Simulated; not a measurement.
# Simulated STM of 1T-MnSeTe, 2 layers, AA

Wanted: filled- and empty-state images of 1T-MnSeTe, 2 layers, AA.

Calculated with an electronic-structure code; plane-wave DFT, LDA, built-in PAW, in the first sound run; inputs show where later runs differ.

**1. The starting structure**

The cell holds 6 atoms: 2 Te, 2 Mn and 2 Se. Cell: a = 3.637 Å, b = 3.637 Å, c = 49.041 Å, α = 90.0°, β = 90.0°, γ = 120.0°. Vacuum lies along c.

**2. Relaxing the slab**

The starting cell is a guess, so the in-plane lattice and the atoms are relaxed first, with the slab cut off from its images along the normal.

Input file input.yaml:

```yaml
crystal:
  lattice:
    - [3.6372765, 0.0, 0.0]
    - [-1.81863825, 3.1499738496, 0.0]
    - [0.0, 0.0, 49.0405146639]
  atoms:
    - { symbol: Te, position: [0.6666666667, 0.3333333333, 0.4078260625] }
    - { symbol: Mn, position: [0.0, 0.0, 0.4408188773], spin: 4.0 }
    - { symbol: Se, position: [0.3333333333, 0.6666666667, 0.467373915] }
    - { symbol: Te, position: [0.6666666667, 0.3333333333, 0.532626085] }
    - { symbol: Mn, position: [0.0, 0.0, 0.5656188998], spin: 4.0 }
    - { symbol: Se, position: [0.3333333333, 0.6666666667, 0.5921739375] }
  periodic: [true, true, false]
magnetization:
  spin_polarized: true
kpoints:
  mp_grid: { grid: [9, 9, 1] }
hamiltonian:
  xc: lda
scf:
  occupations: { method: fermi_dirac, width: 0.05 }
  convergence: { dr2_threshold: 1.0e-09 }
relax:
  f_tol: 0.015
  max_steps: 90
  cell: {}
output:
  write_potential: true
  write_density: true
  volumetric_format: npy
```

Started as:

```bash
$ dft run input.yaml --threads 4 --pin off --max-ram 6144MiB --backend cpu --events-out ev --progress --plain --runs-dir out
```

Numbers of over 12 decimals in the logs are rounded to 6 here.

Output:

```text
Warning: relax.cell: scf.convergence.dr2_threshold = 1e-9 eV is looser than the 1.65498432178e-10 eV advised for a relaxation that steers and ends on the stress (1e-10 eV for each atom of the cell: 6, times the square of relax.cell.stress_2d_tol = 0.05 N/m over 19.0 Å (the atoms' height at the walk's start and 5 Å past either face), 2.626e-2 GPa, over a crystal's default 0.05). What an SCF threshold leaves in a stress goes as its square root, and in the free energy as the threshold itself, and one threshold admits the most on a small cell: [figures from the program's tests cut] Set scf.convergence.dr2_threshold to 1.65498432178e-10 eV or tighter. [rest of the remark cut]
Engine: dft, aarch64-unknown-linux-gnu
Pseudopotentials: kind: paw
Pseudopotential: Te, paw, valence charge 16, recommended cutoff 420 eV (normal), Te.paw
Pseudopotential: Mn, paw, valence charge 15, recommended cutoff 420 eV (normal), Mn.paw
Pseudopotential: Se, paw, valence charge 16, recommended cutoff 420 eV (normal), Se.paw
Functional definition: SPW92
  exchange = slater_x
  correlation = pw_c
Crystal: 6 atoms, lattice volume = 561.873 Å³
Basis set: ecut = 420 eV, 10807 PW (Γ)
Bands: 62, of which v1, the nominal top of the filled ones, is band 47 counted from 1 (46 counted from 0)
Symmetry: 6 space group operations
Space group: P3m1 (ITA 156), of the structure as read, at distance tolerance 8.3e-5 Å
Magnetic group: BNS 156.49 (UNI 1279), of the structure as read, at distance tolerance 8.3e-5 Å
k-points: 12 of 81 (time reversal used)
Non-local potential: Te, projectors of the file, l = 0: 2, l = 1: 2, l = 2: 2, l = 3: 2
Non-local potential: Mn, projectors of the file, l = 0: 3, l = 1: 2, l = 2: 3, l = 3: 1
Non-local potential: Se, projectors of the file, l = 0: 2, l = 1: 2, l = 2: 3, l = 3: 1
PAW form: soft (Blöchl's): semilocal exchange-correlation on the pseudo side does not see the compensation charge
PAW frozen core: Te, regenerated for the run's functional, and the local potential with it (the file was generated under x = pbe(κ = 0.804, μ = 0.219515), c = pbe(β = 0.066725))
PAW frozen core: Mn, regenerated for the run's functional, and the local potential with it (the file was generated under x = pbe(κ = 0.804, μ = 0.219515), c = pbe(β = 0.066725))
PAW frozen core: Se, regenerated for the run's functional, and the local potential with it (the file was generated under x = pbe(κ = 0.804, μ = 0.219515), c = pbe(β = 0.066725))
PAW one-centre angular grid: Te, 590 points (default); XC on 64 Gauss nodes
PAW one-centre angular grid: Mn, 590 points (default); XC on 64 Gauss nodes
PAW one-centre angular grid: Se, 590 points (default); XC on 64 Gauss nodes
Initial density: superposition of atomic densities (neutral atoms: chi_scale 0, normalization atom)
Starting moments: Σ|m| = 8 μB on 2 of 6 sites
Initial wavefunctions: pseudopotential atomic-orbital guess
Functional: x = slater, c = lda
SCF iter   1: F=—  HF=-32103.968730 eV  |F-HF|=—  |Δ(HF+E_count)|=         —  Δρ=1.46e-2 (↑1.46e-2 ↓9.59e-3)  dr2=3.14e0  dr2_m=4.77e-1  M=6.239 μB ∫|m|=7.755 μB  β_m=0.30  ethr=3.10e-3  ⟨swp⟩=16.2  Hψ=9695  notcnv=0  defer=20
Mixer restart at iter 1: flushing history
preconditioner: auto → LDOS  [metal: Δε(μ)=0.041 eV  Ē_g=9.176 eV  σ=0.050 eV  W_gap=0.20  n_scr=60 (ndim 8)  ℏωp=9.7 eV  f_vac=0.736  D(μ)=2.55/eV (n_scr^D=14)]
spin=Collinear: LDOS preconditioning applied to the charge; magnetization (m = ρ↑ − ρ↓) channel mixes plain (no charge-response kernel on spin).
SCF iter   2: F=—  HF=-32103.899835 eV  |F-HF|=—  |Δ(HF+E_count)|=   6.89e-2  Δρ=9.82e-3 (↑9.82e-3 ↓7.05e-3)  dr2=1.06e0  dr2_m=2.66e-1  M=6.166 μB ∫|m|=7.663 μB  β_m=0.51  ethr=3.10e-3  ⟨swp⟩=2.9  Hψ=2375  notcnv=0  defer=134
SCF iter   3: F=—  HF=-32104.362712 eV  |F-HF|=—  |Δ(HF+E_count)|=   4.63e-1  Δρ=5.42e-3 (↑5.42e-3 ↓3.37e-3)  dr2=6.23e-2  dr2_m=9.38e-2  M=6.020 μB ∫|m|=7.287 μB  β_m=0.57  ethr=1.12e-3  ⟨swp⟩=3.9  Hψ=2438  notcnv=0  defer=134
SCF iter   4: F=—  HF=-32104.550556 eV  |F-HF|=—  |Δ(HF+E_count)|=         —  Δρ=7.52e-3 (↑6.45e-3 ↓7.52e-3)  dr2=2.53e-2  dr2_m=2.47e-1  M=5.552 μB ∫|m|=6.567 μB  β_m=0.57  ethr=6.63e-5  ⟨swp⟩=4.3  Hψ=3595  notcnv=0  defer=133
SCF iter   5: F=—  HF=-32104.541200 eV  |F-HF|=—  |Δ(HF+E_count)|=   9.36e-3  Δρ=3.69e-3 (↑3.69e-3 ↓3.43e-3)  dr2=9.79e-3  dr2_m=6.37e-2  M=5.500 μB ∫|m|=6.460 μB  β_m=0.78  ethr=2.69e-5  ⟨swp⟩=2.6  Hψ=2622  notcnv=0  defer=133
SCF iter   6: F=—  HF=-32104.538631 eV  |F-HF|=—  |Δ(HF+E_count)|=   2.57e-3  Δρ=6.24e-4 (↑4.43e-4 ↓6.24e-4)  dr2=5.61e-3  dr2_m=3.62e-4  M=5.442 μB ∫|m|=6.351 μB  β_m=0.73  ethr=1.04e-5  ⟨swp⟩=3.0  Hψ=3155  notcnv=0  defer=133
SCF iter   7: F=—  HF=-32104.537795 eV  |F-HF|=—  |Δ(HF+E_count)|=   8.36e-4  Δρ=1.86e-4 (↑1.86e-4 ↓1.36e-4)  dr2=2.40e-4  dr2_m=6.75e-5  M=5.446 μB ∫|m|=6.348 μB  β_m=0.76  ethr=5.96e-6  ⟨swp⟩=3.0  Hψ=2807  notcnv=0  defer=132
SCF iter   8: F=—  HF=-32104.537994 eV  |F-HF|=—  |Δ(HF+E_count)|=   1.99e-4  Δρ=7.13e-5 (↑7.13e-5 ↓3.98e-5)  dr2=5.58e-5  dr2_m=4.06e-6  M=5.447 μB ∫|m|=6.350 μB  β_m=0.70  ethr=2.55e-7  ⟨swp⟩=3.5  Hψ=3199  notcnv=0  defer=132
SCF iter   9: F=—  HF=-32104.537992 eV  |F-HF|=—  |Δ(HF+E_count)|=   1.54e-6  Δρ=1.82e-5 (↑1.82e-5 ↓1.31e-5)  dr2=7.15e-6  dr2_m=3.06e-7  M=5.447 μB ∫|m|=6.350 μB  β_m=0.67  ethr=5.94e-8  ⟨swp⟩=3.0  Hψ=2842  notcnv=0  defer=132
SCF iter  10: F=—  HF=-32110.449161 eV  |F-HF|=—  |Δ(HF+E_count)|=         —  Δρ=8.53e-2 (↑8.53e-2 ↓8.10e-2)  dr2=1.16e-1  dr2_m=3.56e1  M=0.126 μB ∫|m|=5.698 μB  β_m=1.00  ethr=7.61e-9  ⟨swp⟩=3.0  Hψ=2471  notcnv=0  defer=132
Mixer restart at iter 10: flushing history
SCF iter  11: F=—  HF=-32104.663571 eV  |F-HF|=—  |Δ(HF+E_count)|=    5.79e0  Δρ=1.27e-2 (↑4.31e-3 ↓1.27e-2)  dr2=3.00e-1  dr2_m=3.62e-1  M=-0.107 μB ∫|m|=6.119 μB  β_m=0.67  ethr=5.32e-5  ⟨swp⟩=5.2  Hψ=4022  notcnv=0  defer=135
SCF iter  12: F=—  HF=-32104.548682 eV  |F-HF|=—  |Δ(HF+E_count)|=   1.15e-1  Δρ=5.00e-3 (↑5.00e-3 ↓1.43e-3)  dr2=8.25e-2  dr2_m=4.83e-2  M=-0.159 μB ∫|m|=6.189 μB  β_m=0.74  ethr=5.32e-5  ⟨swp⟩=4.7  Hψ=3908  notcnv=0  defer=139
SCF iter  13: F=—  HF=-32104.550744 eV  |F-HF|=—  |Δ(HF+E_count)|=   2.06e-3  Δρ=3.52e-3 (↑7.21e-4 ↓3.52e-3)  dr2=4.54e-2  dr2_m=2.03e-2  M=-0.158 μB ∫|m|=6.242 μB  β_m=0.77  ethr=5.32e-5  ⟨swp⟩=3.5  Hψ=3419  notcnv=0  defer=139
SCF iter  14: F=—  HF=-32104.534419 eV  |F-HF|=—  |Δ(HF+E_count)|=   1.63e-2  Δρ=2.61e-4 (↑2.61e-4 ↓2.40e-4)  dr2=2.85e-3  dr2_m=4.70e-5  M=-0.163 μB ∫|m|=6.262 μB  β_m=0.63  ethr=4.83e-5  ⟨swp⟩=3.4  Hψ=3287  notcnv=0  defer=135
[...]
SCF iter   5: F=—  HF=-32104.820525 eV  |F-HF|=—  |Δ(HF+E_count)|=   8.79e-2  Δρ=4.49e-3 (↑4.49e-3 ↓3.69e-3)  dr2=8.13e-3  dr2_m=7.62e-2  M=-0.040 μB ∫|m|=5.131 μB  β_m=0.68  ethr=5.32e-5  ⟨swp⟩=4.0  Hψ=3602  notcnv=0  defer=135
SCF iter   6: F=—  HF=-32104.830849 eV  |F-HF|=—  |Δ(HF+E_count)|=   1.03e-2  Δρ=3.49e-3 (↑1.19e-3 ↓3.49e-3)  dr2=3.85e-2  dr2_m=2.30e-2  M=-0.090 μB ∫|m|=5.204 μB  β_m=0.67  ethr=8.65e-6  ⟨swp⟩=3.5  Hψ=3592  notcnv=0  defer=135
SCF iter   7: F=—  HF=-32104.817383 eV  |F-HF|=—  |Δ(HF+E_count)|=   1.35e-2  Δρ=1.39e-4 (↑1.21e-4 ↓1.39e-4)  dr2=8.55e-4  dr2_m=1.44e-5  M=-0.078 μB ∫|m|=5.222 μB  β_m=0.58  ethr=8.65e-6  ⟨swp⟩=3.1  Hψ=3448  notcnv=0  defer=135
SCF iter   8: F=—  HF=-32104.817241 eV  |F-HF|=—  |Δ(HF+E_count)|=   1.43e-4  Δρ=6.32e-5 (↑4.36e-5 ↓6.32e-5)  dr2=3.86e-5  dr2_m=1.07e-5  M=-0.080 μB ∫|m|=5.226 μB  β_m=0.71  ethr=9.09e-7  ⟨swp⟩=3.0  Hψ=2652  notcnv=0  defer=135
SCF iter   9: F=—  HF=-32104.817272 eV  |F-HF|=—  |Δ(HF+E_count)|=   3.16e-5  Δρ=2.27e-5 (↑2.27e-5 ↓1.18e-5)  dr2=6.47e-6  dr2_m=7.86e-7  M=-0.082 μB ∫|m|=5.227 μB  β_m=0.66  ethr=4.11e-8  ⟨swp⟩=3.3  Hψ=2713  notcnv=0  defer=135
SCF iter  10: F=—  HF=-32104.817277 eV  |F-HF|=—  |Δ(HF+E_count)|=         —  Δρ=7.53e-6 (↑3.40e-6 ↓7.53e-6)  dr2=5.11e-7  dr2_m=7.47e-8  M=-0.082 μB ∫|m|=5.228 μB  ethr=6.88e-9  ⟨swp⟩=3.0  Hψ=2517  notcnv=0  defer=135
Mixer restart at iter 10: flushing history
SCF iter  11: F=—  HF=-32104.817412 eV  |F-HF|=—  |Δ(HF+E_count)|=         —  Δρ=6.94e-6 (↑6.94e-6 ↓3.59e-6)  dr2=2.71e-7  dr2_m=4.79e-8  M=4.643 μB ∫|m|=5.250 μB  β_m=0.66  ethr=3.54e-9  ⟨swp⟩=3.4  Hψ=3179  notcnv=0  defer=5
SCF iter  12: F=—  HF=-32104.817413 eV  |F-HF|=—  |Δ(HF+E_count)|=   8.76e-7  Δρ=2.49e-6 (↑2.49e-6 ↓1.47e-6)  dr2=2.68e-8  dr2_m=8.25e-9  M=4.643 μB ∫|m|=5.250 μB  β_m=0.83  ethr=2.88e-10  ⟨swp⟩=2.5  Hψ=2202  notcnv=0  defer=7
SCF iter  13: F=—  HF=-32104.817413 eV  |F-HF|=—  |Δ(HF+E_count)|=   4.15e-7  Δρ=4.42e-7 (↑2.53e-7 ↓4.42e-7)  dr2=2.68e-9  dr2_m=2.78e-10  M=4.643 μB ∫|m|=5.250 μB  β_m=0.74  ethr=2.85e-11  ⟨swp⟩=3.6  Hψ=2879  notcnv=0  defer=10
SCF iter  14: F=—  HF=-32104.817413 eV  |F-HF|=—  |Δ(HF+E_count)|=  7.28e-12  Δρ=4.07e-7 (↑4.07e-7 ↓1.51e-7)  dr2=5.17e-10  dr2_m=3.33e-10  M=4.643 μB ∫|m|=5.250 μB  β_m=0.67  ethr=2.85e-12  ⟨swp⟩=3.1  Hψ=2812  notcnv=0  defer=10
SCF iter  15: F=—  HF=-32104.817413 eV  |F-HF|=—  |Δ(HF+E_count)|=  9.71e-10  Δρ=1.62e-7 (↑1.62e-7 ↓1.37e-7)  dr2=2.69e-11  dr2_m=9.84e-11  M=4.643 μB ∫|m|=5.250 μB  β_m=0.83  ethr=1.00e-12  ⟨swp⟩=2.8  Hψ=2428  notcnv=0  defer=10
SCF iter  16: F=-32104.817413 eV  HF=-32104.817413 eV  |F-HF|=3.38e-10  |Δ(HF+E_count)|=  1.24e-10  Δρ=1.41e-7 (↑6.62e-8 ↓1.41e-7)  dr2=4.36e-10  dr2_m=1.88e-11  M=4.643 μB ∫|m|=5.250 μB  ethr=1.00e-12  ⟨swp⟩=18.0  Hψ=12110  notcnv=0
SCF 9 converged in 16 iterations: F = -32104.817413 eV  dr2 = 4.36e-10
relax step   9: F+E_penalty+E_count = -32104.81741307 eV  Δ(F+E_penalty+E_count) = +3.054e-3 eV  max|allowed force component| = 3.815e-4 eV/Å  Δτ_max = 0.0000 Å  P = -0.019 N/m  Ω = 502.954 Å³  fix = [c, alpha, beta]  reactions: c -0.000 N/m  stress off target by 1.86e-2 N/m on what of the cell is left free  SCF on the basis re-selected at this cell (its energy is not comparable with the rows above)  (16 SCF iters)
basis re-selected at this cell: Δ(F+E_penalty+E_count) = +3.054e-3 eV, ΔP = -0.017 N/m vs the last step (what re-selecting the basis moved, of the pressure what is left beyond the Pulay correction that the steps carried, after the strain that the cell walked since its last selection, with what the two solves' SCF thresholds leave and, on support functions, any second-order correction that the steps lacked; it is no measure of the basis error at this ecutwfc). The dense FFT grid was sized anew with the basis: this SCF ran on 24×24×360 points, the steps before it on 25×25×360, so part of this shift can come from that change (see relax.cell in the input reference). [rest of the remark cut]
WARN: The output density's exchange-correlation potential varies sharply where the density is thin. Do not read a vacuum level from v_tot or v_xc, or from such a field of the output density. On a cell that repeats whose density bears no net charge and no dipole along the vacuum's axis use v_es (v_loc + v_h of the components); under efield.dipole_correction with no amplitude use v_es + v_field, which holds any externa [...]
SCF converged after 16 iterations
Magnetization: 4.6434 μB (49.3217 up, 44.6783 down)
Absolute magnetization: 5.2471 μB (∫|ρ↑−ρ↓|, with the PAW one-centre terms)
Spin contamination: 0.2251 ħ² per cell (⟨S²⟩ above its minimum at these occupations)
Per-site moments (μB) at R_I (Å): [(-0.035927, 1.075364), (2.213559, 0.981620), (-0.037405, 0.981620), (-0.043595, 1.071137), (2.317682, 0.987399), (-0.042532, 0.987399)]
Free energy (F): -32104.817413 eV
Harris-Foulkes:  -32104.817413 eV  (|F-HF|=3.38e-10)
Internal energy: -32104.783472 eV  (E = F + TS)
E sigma→0 (E₀):  -32104.800442 eV
Entropy (-TS):   -0.033941 eV (-5.657 meV/atom)
Fermi energy:    -4.987572 eV
--- Per-component energies (eV) ---
  E_band       = -3247.320906
  E_kinetic    = 1220.770175
  E_local      = -674669.596859  (includes V_loc(G=0)·N_el)
  E_nonlocal   = -1291.831716
  E_hartree    = 336567.745358
  E_xc         = -684.257231
  E_vxc        = -701.940835  (∫ρ·V_xc dr)
  E_paw        = -15161.737822  (= ΣΔE_a)
  E_vpaw       = -940.208766  (= ΣTr[D̂ρ^β])
  E_aug_tail   = -0.001587  (compensation charges beyond the density's cutoff)
  E_ewald      = 321907.566259
  E_core_change = 6.559953  (= ΣΔE_core)
  E_smearing   = -0.033941  (= −TS)
  E_closure    = -0.000000  (closes the sum)
  Σ components = -32104.817413   (vs F -32104.817413, Δ=0.00e0)
--- Forces (eV/Å), atoms counted from 1 ---
  atom   1  Te     0.00000000     0.00000000    -0.00047863
  atom   2  Mn     0.00000000    -0.00000000     0.00026189
  atom   3  Se     0.00000000    -0.00000000    -0.00031690
  atom   4  Te     0.00000000     0.00000000    -0.00025191
  atom   5  Mn     0.00000000    -0.00000000     0.00004152
  atom   6  Se     0.00000000    -0.00000000     0.00002640
  max |Σ_I F_I| component: 7.18e-4 eV/Å
--- 2D stress c σ (N/m, compression-positive) ---
       -0.018572      -0.000000      -0.000000
        0.000000      -0.018572      -0.000000
       -0.000000      -0.000000      -0.000000
  P = ½ c Tr σ = -0.0186 N/m
--- Band table (eV; the first three rows and the last of 24) ---
  k-point 0 ↑: bands = [... 43 lower, -7.0560, -6.1901, -5.2033, -4.0982, -4.0982, -3.9543, -3.9543, -2.2485, ... 11 higher]
  k-point 1 ↑: bands = [... 43 lower, -7.0144, -6.2572, -5.4696, -4.7091, -4.4430, -4.2837, -4.1089, -3.2764, ... 11 higher]
  k-point 2 ↑: bands = [... 43 lower, -7.0437, -6.4480, -6.0534, -5.5904, -5.2659, -4.8231, -4.6202, -4.4038, ... 11 higher]
  k-point 11 ↓: bands = [... 43 lower, -7.3102, -4.5704, -4.5031, -4.3844, -4.3507, -4.2245, -4.1547, -3.5436, ... 11 higher]
  the weakly bound empty levels are not read free of the cell's end (no_gap_told)
--- Relaxed structure (8 steps of the walk, 8 accepted, 1 SCFs on fresh bases) ---
  F+E_penalty+E_count = -32104.81741307 eV   max|allowed force component| = 3.815e-4 eV/Å   (the final SCF, on the basis selected at the relaxed cell)
  cell:  # Å, volume = 502.9544 Å³
    - [3.441292, 0, 0]
    - [-1.720646, 2.980246, 0]
    - [0, 0, 49.0405146639]
  atoms:
    - { symbol: Te, position: [0.666667, 0.333333, 0.408459] }
    - { symbol: Mn, position: [1.0262047592700674e-18, 0, 0.442876] }
    - { symbol: Se, position: [0.333333, 0.666667, 0.469583] }
    - { symbol: Te, position: [0.666667, 0.333333, 0.530037] }
    - { symbol: Mn, position: [-7.428645867250633e-19, 0, 0.564130] }
    - { symbol: Se, position: [0.333333, 0.666667, 0.591353] }
```

Run time: 10 min. Hardware: 4 threads of Arm Neoverse N1, shared host; peak memory 1.7 GiB.

Step by step:

| step | energy less that of the first step (eV) | largest force component (eV/Å) | volume (Å³) |
| --- | --- | --- | --- |
| 1 | 0.0000 | 0.5218 | 561.87 |
| 2 | -0.2376 | 0.3730 | 529.57 |
| 3 | -0.2646 | 0.1745 | 510.09 |
| 4 | -0.2758 | 0.0263 | 509.48 |
| 5 | -0.2810 | 0.1116 | 503.06 |
| 6 | -0.2823 | 0.0495 | 503.27 |
| 7 | -0.2825 | 0.0151 | 502.67 |
| 8 | -0.2825 | 0.0003 | 502.95 |
| 9* | -0.2794 | 0.0004 | 502.95 |

Relaxation steps marked * repeat the geometry before them on a plane-wave basis chosen anew for their cell, so energy and pressure can jump there.

The run keeps the 6 symmetry operations that it works with, so distortions that break them were not tested.

| cell as run | before | after | change |
| --- | --- | --- | --- |
| a (Å) | 3.637 | 3.441 | -5.4 % |
| b (Å) | 3.637 | 3.441 | -5.4 % |

The atoms that moved most (Å, along periodic axes as changes of fractional coordinates times the final cell, across vacuum about the mean position):

| atom | dx | dy | dz | length |
| --- | --- | --- | --- | --- |
| Te4 | 0.000 | 0.000 | -0.127 | 0.127 |
| Se3 | 0.000 | 0.000 | 0.108 | 0.108 |
| Mn2 | 0.000 | 0.000 | 0.101 | 0.101 |
| Mn5 | 0.000 | 0.000 | -0.073 | 0.073 |
| Se6 | 0.000 | 0.000 | -0.040 | 0.040 |
| Te1 | 0.000 | 0.000 | 0.031 | 0.031 |

The relaxed structure:

```xyz
6
Lattice="3.4413 0.0000 0.0000 -1.7206 2.9802 0.0000 0.0000 0.0000 49.0405" Properties=species:S:1:pos:R:3
Te    1.7206    0.9934   20.0310
Mn    0.0000    0.0000   21.7188
Se    0.0000    1.9868   23.0286
Te    1.7206    0.9934   25.9933
Mn    0.0000    0.0000   27.6652
Se    0.0000    1.9868   29.0002
```

Numbers from this step:

- energy at zero smearing: -32104.8004 eV
- total moment: 4.643 μB
- site moments: -0.03593, 2.214, -0.03740, -0.04359, 2.318, -0.04253 μB

Site moment by atom:

| atom | site moment (μB) |
| --- | --- |
| Te1 | -0.04 |
| Mn2 | 2.21 |
| Se3 | -0.04 |
| Te4 | -0.04 |
| Mn5 | 2.32 |
| Se6 | -0.04 |

The lattice constant a goes from 3.637 to 3.441 Å.

(Continued in part 2 of 3.)

[Logs are printed without paths, hosts, clocks, repeated set-up lines and the standing remarks that a program may print on its own settings, such as how far it seeks lower states.]

[Hosts, paths, dates, database ids (printed as entryN), source tags and the programs' standing remarks are cut or masked in the printed files.]
